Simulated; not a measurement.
# Simulated STM of Au(110)-(1x2)-Si, longbridge site, part 2 of 2

Wanted: filled- and empty-state images of Au(110)-(1x2)-Si, longbridge site.

Plane-wave DFT, r2SCAN, built-in PAW (the session's first sound run).

So far, work function, upper face (eV): step 2 (relaxing the slab) 4.92.

### Step 3. Band densities for the images (continued)

Band density in the ca plane at fractional y = 0.000, with atoms of Au and Si within 0.2 Å of it.

Ten steps, logarithmic in the rise over the least value, from '0' (0.00 × 1e-2 Å⁻³) to '9' (4.08 × 1e-2 Å⁻³), each cell a mean:
```
45668763346798754457876643210000000000000000
45666653345767654456666542110000000000000000
34565533334555544455555432100000000000000000
23444433334444434455443321000000000000000000
12334333444333334444443211000000000000000000
12333333444333334444433211000000000000000000
23344433344443334444443221000000000000000000
34555433334555444455544321100000000000000000
35666543345666654456665532100000000000000000
45667753346788754457776543210000000000000000
46679863346798654457986654211000000000000000
46678753347888654357997554321100000000000000
45666643245667643346785565432100000000000000
34565543334455443334456776643210000000000000
23454433333334443334567777754210000000000000
22344444443333444334567656765310000000000000
12334444443333444334567656765310000000000000
23444433433333444334567767764310000000000000
34555433333444443334557777654210000000000000
35666543334556543335665666543110000000000000
46667753346777653346897555432100000000000000
46679863346898654357997554321000000000000000
```
Columns run along c (16.0 Å, from fractional 0.29 to 0.95 of the cell), rows up along a (8.2 Å). Atoms in or near the plane, at fractional coordinates: Au at (0.35, 0.00), Au at (0.35, 0.50), Au at (0.47, 0.99), Au at (0.47, 0.51), Au at (0.60, 0.01), Au at (0.60, 0.49), Si at (0.65, 0.25).

Band density in the ca plane at fractional y = 0.000, with atoms of Au and Si within 0.2 Å of it.

Ten steps, logarithmic in the rise over the least value, from '0' (0.00 Å⁻³) to '9' (0.13 Å⁻³), each cell a mean:
```
46778864346898854468876653210000000000000000
45676653246777754456776542110000000000000000
34565533334555544455555432100000000000000000
23444433333444434445544321000000000000000000
12333333333333334444443211000000000000000000
12333333333333334444443211000000000000000000
23344333333333334445443321000000000000000000
34555433334455444455554431100000000000000000
35666543235666644455666542100000000000000000
46777763246888754467876643210000000000000000
46779864357898754468987653211000000000000000
46778864357888753357998654321100000000000000
45676753245667643346886555432100000000000000
34565532234445443334556666653210000000000000
23444433333334443334567777764310000000000000
12333333333333444334567656775320000000000000
12333333433333444344567556775321000000000000
23344333333333444334567767765310000000000000
34555433333344443334556777654210000000000000
35666643235556543345665666543210000000000000
46777763246778653357997554432100000000000000
46779864357898753368998654321000000000000000
```
Columns run along c (16.0 Å, from fractional 0.29 to 0.95 of the cell), rows up along a (8.2 Å). Atoms in or near the plane, at fractional coordinates: Au at (0.35, 0.00), Au at (0.35, 0.50), Au at (0.47, 0.99), Au at (0.47, 0.51), Au at (0.60, 0.01), Au at (0.60, 0.49), Si at (0.65, 0.25).

Band density in the ca plane at fractional y = 0.000, with atoms of Au and Si within 0.2 Å of it.

Ten steps, logarithmic in the rise over the least value, from '0' (0.00 Å⁻³) to '9' (0.40 Å⁻³), each cell a mean:
```
46889974247999853368877643110000000000000000
35777763236878743356666542100000000000000000
34565532234555433344455431100000000000000000
23344322222333333334333321000000000000000000
12222223332222233333332210000000000000000000
11222223332222233333332210000000000000000000
12333222322222233333333211000000000000000000
23454432223444333344444321000000000000000000
35677642235766643345566532100000000000000000
46788874247988853367777642100000000000000000
46889974247999853368987643210000000000000000
46789974247899753357998643211000000000000000
35777763236767642247776554322100000000000000
34565532223444432234445555543100000000000000
23344322222223333223455666654210000000000000
12233223332222333333455546764310000000000000
12222223332222333333455446764310000000000000
12333322322222333223455556764210000000000000
23455432223333332223455666653210000000000000
35676652234555532245665555432100000000000000
46788874247878742357897543321000000000000000
46789974257999853367998643210000000000000000
```
Columns run along c (16.0 Å, from fractional 0.29 to 0.95 of the cell), rows up along a (8.2 Å). Atoms in or near the plane, at fractional coordinates: Au at (0.35, 0.00), Au at (0.35, 0.50), Au at (0.47, 0.99), Au at (0.47, 0.51), Au at (0.60, 0.01), Au at (0.60, 0.49), Si at (0.65, 0.25).

By hand: a state at energy E under a flat barrier decays with κ = 0.512 √(barrier in eV) Å⁻¹. For the window at +0.3 V the mean barrier is 4.90 − (+0.15) = 4.75 eV, so κ = 1.12 Å⁻¹ for states at the zone centre; the fit gives 1.30 Å⁻¹. It is larger, as for states with momentum along the surface, which decay faster.

Over the biases and setpoints the corrugation runs from 1.5 to 1.6 Å.

### Step 4. Varying the input

A run with a changed input: it repeats the earlier run that gave the images with kpoints.mp_grid.grid from [8, 20, 1] to [2, 5, 1]; its output block differs too.

input.yaml

```yaml
crystal:
  lattice:
    - [8.16, 0.0, 0.0]
    - [0.0, 2.8849956672, 0.0]
    - [0.0, 0.0, 24.2476029208]
  atoms:
    - { symbol: Au, position: [0.0, 0.0, 0.3505501153] }
    - { symbol: Au, position: [0.5, 0.0, 0.3505501153] }
    - { symbol: Au, position: [0.25, 0.5, 0.4100404426] }
    - { symbol: Au, position: [0.75, 0.5, 0.4100404426] }
    - { symbol: Au, position: [-0.0090391677, 0.0, 0.4731065434] }
    - { symbol: Au, position: [0.5090391677, 0.0, 0.4731065434] }
    - { symbol: Au, position: [0.25, 0.5, 0.5284114542] }
    - { symbol: Au, position: [0.75, 0.5, 0.5419292198] }
    - { symbol: Au, position: [0.0059492748, 0.0, 0.597312806] }
    - { symbol: Au, position: [0.4940507252, 0.0, 0.597312806] }
    - { symbol: Si, position: [0.25, 0.0, 0.6517840207] }
kpoints:
  mp_grid: { grid: [2, 5, 1] }
hamiltonian:
  xc: r2scan
scf:
  occupations: { method: fermi_dirac, width: 0.05 }
  convergence: { dr2_threshold: 1.0e-09 }
  n_extra_bands: 23
efield:
  axis: 3
  dipole_correction: true
  ramp_position: 0.97
  ramp_width: 0.06
output:
  band_densities: [{ e_range: [-1.0, 0] }, { e_range: [0, 1.0] }]
  write_potential: true
  write_density: true
  volumetric_format: npy
```

Run with:

```sh
dft run input.yaml --threads 8 --pin off --max-ram 12288MiB --backend cpu --events-out ev --progress --plain --runs-dir out
```

It took 44 s on 8 threads of Arm Neoverse N1, shared host; peak memory 3 GiB; 5.7 min of CPU time.

```
                      quantity  this run  earlier run  difference
work function, upper face (eV)     5.076        4.904        0.17
 dipole along the normal (e·Å)  -3.05e-4      0.01194      -0.012
  decay constant at -1 V (Å⁻¹)     1.314        1.304      0.0097
  decay constant at +1 V (Å⁻¹)     1.315        1.223       0.092
```

What moves beyond 0.01 in its unit (for the dipole 0.5 % and 5e-5 e·Å): dipole along the normal (-0.0122 e·Å), work function, upper face (+0.172 eV) and decay constant at +1 V (+0.0919 Å⁻¹).

The change shows in the results, which are not taken further.

### Step 5. Varying the input: efield.amplitude = -0.2

Another changed input: it repeats the earlier run that gave the images with efield.amplitude to -0.2; its output block differs too.

input.yaml, as its differences from that of step 4:

```diff
@@ -18,3 +18,3 @@
 kpoints:
-  mp_grid: { grid: [2, 5, 1] }
+  mp_grid: { grid: [8, 20, 1] }
 hamiltonian:
@@ -30,2 +30,3 @@
   ramp_width: 0.06
+  amplitude: -0.2
 output:
```

The job ended after 6.3 min (8 threads; peak memory 7.4 GiB).

Numbers from this step:

```yaml
energy_at_zero_smearing: -132270.7873 eV
dipole_along_the_normal: -0.2345 e·Å
decay_constant_at_minus_1_v: 1.223 Å⁻¹
decay_constant_at_plus_1_v: 1.134 Å⁻¹
```

```
                     quantity  this run  earlier run  difference
dipole along the normal (e·Å)   -0.2345      0.01194       -0.25
 decay constant at -1 V (Å⁻¹)     1.223        1.304      -0.081
 decay constant at +1 V (Å⁻¹)     1.134        1.223      -0.089
```

The applied field differs between the two, so the dipoles differ in any case.

Besides the dipole, what moves beyond 0.01 in its unit (for the dipole 0.5 % and 5e-5 e·Å): decay constant at +1 V (-0.0887 Å⁻¹) and decay constant at -1 V (-0.081 Å⁻¹).

### Step 6. Results

| Item | Value |
| --- | --- |
| work function | 4.90 eV |
| filled states, sample bias -0.3 V, setpoint the mean density at 4 Å | corrugation 1.5 Å, highest over Si |
| filled states, sample bias -1 V, setpoint the mean density at 4 Å | corrugation 1.6 Å, highest over Si |
| filled states, sample bias -2 V, setpoint the mean density at 4 Å | corrugation 1.6 Å, highest over Si |
| empty states, sample bias +0.3 V, setpoint the mean density at 4 Å | corrugation 1.6 Å, highest over Si |
| empty states, sample bias +1 V, setpoint the mean density at 4 Å | corrugation 1.5 Å, highest over Si |
| empty states, sample bias +2 V, setpoint the mean density at 4 Å | corrugation 1.5 Å, highest over Si |

**Reading.** The bright spots lie over Si in the filled states and over Si in the empty states, with corrugations from 1.5 to 1.6 Å. Between 3 and 5 Å the density falls as exp(−2κz) with κ from 1.12 to 1.34 Å⁻¹, so the current drops by a factor of 9.3 to 14 per ångström. The Tersoff-Hamann model takes an s-wave tip and leaves out forces between tip and sample. Images nearer than 3 Å are at the edge of what it can describe. The in-plane cell was held at the value typed in, not relaxed. Spin-orbit coupling is left out, which matters for the bands of elements this heavy.

[Logs are printed without paths, hosts, clocks, repeated set-up lines and the standing remarks that a program may print on its own settings, such as how far it seeks lower states.]

[Hosts, paths, dates, database ids (printed as entryN), source tags and the programs' standing remarks are cut or masked in the printed files.]
